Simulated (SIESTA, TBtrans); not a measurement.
# 9 atomic layers of AlAs(001), As-terminated, between Pt(100) leads (relaxed at zero bias, lead layers held): electron transport, part 3 of 3

A study of how the conductance of 9 atomic layers of AlAs(001), As-terminated, between Pt(100) leads (relaxed at zero bias, lead layers held) changes with the level of theory. The current runs along the third cell vector; the first and last atoms are layers of the leads.

SIESTA 5.4.2 and TBtrans 5.4.2; PBE, numerical atomic orbitals (DZP), PseudoDojo norm-conserving files converted to PSML; other levels are named step by step (the session's first sound run).

So far, conductance (G₀): step 5 (T(E) at 0 V, case PBE, DZP, periodic) 0.0365. Also open channels of the lead: step 5 4.12.

### Step 7. Transmission at zero bias, case basis SZP

This step: PBE, numerical atomic orbitals (SZP), PseudoDojo norm-conserving files converted to PSML; Hamiltonian of the periodic cell between leads' self-energies (TBtrans 5.4.2).

The input, TBT.fdf:

```
TS.Voltage 0 eV
TBT.HS DEV.TSHS
%block TBT.k
  14 0 0 0.0
  0 14 0 0.0
  0 0 1 0.0
%endblock TBT.k
%block TBT.Contour.line
  from -1.02 eV to 1.02 eV
  delta 0.04 eV
  method mid-rule
%endblock TBT.Contour.line
TBT.T.Bulk true
TBT.DOS.Gf true
TBT.T.Eig 0
TBT.Elecs.Eta 0.0001 eV
%include DEV.fdf
```

Started as:

```bash
$ OMP_NUM_THREADS=1 mpirun -n 4 tbtrans TBT.fdf > szp.tbt0.out
```

Output:

```text
[set-up: chosen lines alone; mixer, timer, moment and ruler lines and repeats of a warning are left out throughout]
                           *  WELCOME TO TBtrans  *
reinit: Reading from file TBT.fdf
reinit: System Label: DEV
tbt: Number of transport k-points = 100
tbt: Electronic temperature (reference)             =  300.0000 K
tbt: No applied bias
tbt:           >> Electrodes <<
tbt: >> Left
tbt:   Chemical shift                               =    0.000000 eV
tbt:   Electronic temperature                       =  300.000000 K
[...]
tbt:   Electronic temperature                       =  300.000000 K
tbt:   Electrode self-energy imaginary Eta          =  0.1000E-03 eV
ts:              >> TBtrans contour <<
 Left principal cell is perfect!
 Right principal cell is perfect!
Region (19): [A]-device
  [ 9 -- 27 ]
  [ 1 -- 8 ]
  [ 9 -- 14 ]
  [ 28 -- 35 ]
  [ 21 -- 27 ]
Region (4): [TRI] device region
tbt: [memory] sum of electrode and sparse: 8.472 MB
tbt: Estimated file size of DEV.TBT.nc: 8.705 MB
[...]
Currents (ensure entire Fermi function window):
Left -> Right, V [V] / I [A]:  0.00000     V /  0.00000     A
Left -> Right, V [V] / P [W]:  0.00000     V /  0.00000     W
```

Run time: 3 min. Hardware: 4 MPI ranks of Arm Neoverse V1, shared host; peak memory 0.21 GiB.

This step gave:

```yaml
transmission_at_the_fermi_level: 0.05699
open_channels_of_the_lead: 4.175
conductance: 0.03662 G₀
```

One spin. Table of transmission by energy, zero at the Fermi level:

```
energy (eV)  transmission
     -1.000        0.0201
     -0.960        0.0171
     -0.880        0.0155
     -0.840        0.0141
     -0.800        0.0145
     -0.720        0.0157
     -0.680        0.0166
     -0.640        0.0170
     -0.560        0.0163
     -0.520        0.0168
     -0.440        0.0192
     -0.400        0.0201
     -0.360        0.0197
     -0.280        0.0248
     -0.240        0.0253
     -0.200        0.0275
     -0.120        0.0443
     -0.080        0.0352
     -0.040        0.0276
      0.000        0.0570
      0.040        0.0226
      0.080        0.0331
      0.120        0.0275
      0.200        0.0335
      0.240        0.0483
      0.280        0.0467
      0.320        0.0484
      0.360        0.0400
      0.400        0.0341
      0.440        0.0312
      0.520        0.0294
      0.560        0.0304
      0.640        0.0453
      0.680        0.0396
      0.720        0.0505
      0.800        0.0500
      0.840        0.0638
      0.880        0.0704
      0.960        0.0827
      1.000        0.0774
```

The conductance is 0.0366 G0, within 0.5 % of that of the case PBE, DZP, periodic. That is a thermal mean; T at the Fermi level itself gives 0.0570 G0, and T(E) is not smooth near it. Per area that is a resistance of 0.0556 Ω µm².

### Step 8. Levels compared

This step: transmission of one junction over levels of basis, functional and code, with cost (SIESTA post-processed).

The levels are set side by side. They share one geometry, unless a row names other leads, so they differ by the settings that each row names.

Times from shared hosts. Ladder, by row:

```
             level  program  T at E_F, sum over listed spins  conductance (G0)  r.m.s. of T(E) from the first row  core-minutes, all zero-bias steps
PBE, DZP, periodic  TBtrans                          0.05409           0.03654                                  0                              135.8
         basis SZP  TBtrans                          0.05699           0.03662                           0.005835                              38.55
```

1e-10 stands for smaller values and for energies where a level's lead has no channel. Transmission against energy, zero at the Fermi level:

```
energy (eV)  PBE, DZP, periodic  basis SZP
     -1.000              0.0196     0.0201
     -0.920              0.0161     0.0164
     -0.800              0.0141     0.0145
     -0.720              0.0154     0.0157
     -0.600              0.0174     0.0182
     -0.520              0.0157     0.0168
     -0.440              0.0183     0.0192
     -0.320              0.0252     0.0253
     -0.240              0.0249     0.0253
     -0.160              0.0267     0.0272
     -0.120              0.0439     0.0443
     -0.040              0.0253     0.0276
      0.000              0.0541     0.0570
      0.040              0.0255     0.0226
      0.160              0.0407     0.0343
      0.240              0.0507     0.0483
      0.320              0.0544     0.0484
      0.440              0.0346     0.0312
      0.520              0.0333     0.0294
      0.600              0.0338     0.0284
      0.720              0.0612     0.0505
      0.800              0.0649     0.0500
      0.840              0.0842     0.0638
      0.920              0.0817     0.0785
      1.000              0.0840     0.0774
```

### Step 9. Summary of results

```yaml
conductance_pbe_dzp_periodic: 0.0365 G₀
conductance_basis_szp: 0.0366 G₀
largest_force_component_left_on_a_free_atom_in_the_relaxation_shown_at_its_settings: 0.0908 eV/Å
```

In words: The conductance is 0.0365 G0 by PBE, DZP, periodic and spans 0.0365 (PBE, DZP, periodic) to 0.0366 G0 (basis SZP) over the 2 levels of the ladder counted here; side tests aren't counted. So the choice hardly matters here. In the case PBE, DZP, periodic the junction passes 0.89 % of what the lead's channels allow. Among rungs that give a conductance the cost spans 39 to 136 core-minutes on shared hosts, where costs within about 30 % count as alike and the number of cycles enters too; among the ladder's rungs the cheapest within 10 % of the conductance by PBE, DZP, periodic is basis SZP, a match at the Fermi level that need not hold over the whole curve. In the case basis SZP T(E) doesn't run one way near the Fermi level; it lies from 0.023 to 0.057 within 0.08 eV. The transverse mesh and the energy step were not refined, so the conductance is not shown to be converged. The barrier is strained to the lead's lattice, with one termination and registry; semilocal functionals give it too small a gap. Spin-orbit coupling is left out. Of the session's 8 records, 1 is not shown: repeated electrode runs and relaxations, cycles of the same form as earlier ones, some side tests of settings, or summaries that rest on unsound runs.

[Logs are printed without paths, hosts, clocks, repeated set-up lines and the standing remarks that a program may print on its own settings, such as how far it seeks lower states.]

[Hosts, paths, dates, database ids (printed as entryN), source tags and the programs' standing remarks are cut or masked in the printed files.]

[The hand estimate by Mott's formula is printed only where it lies within 25 % of the full integral.]
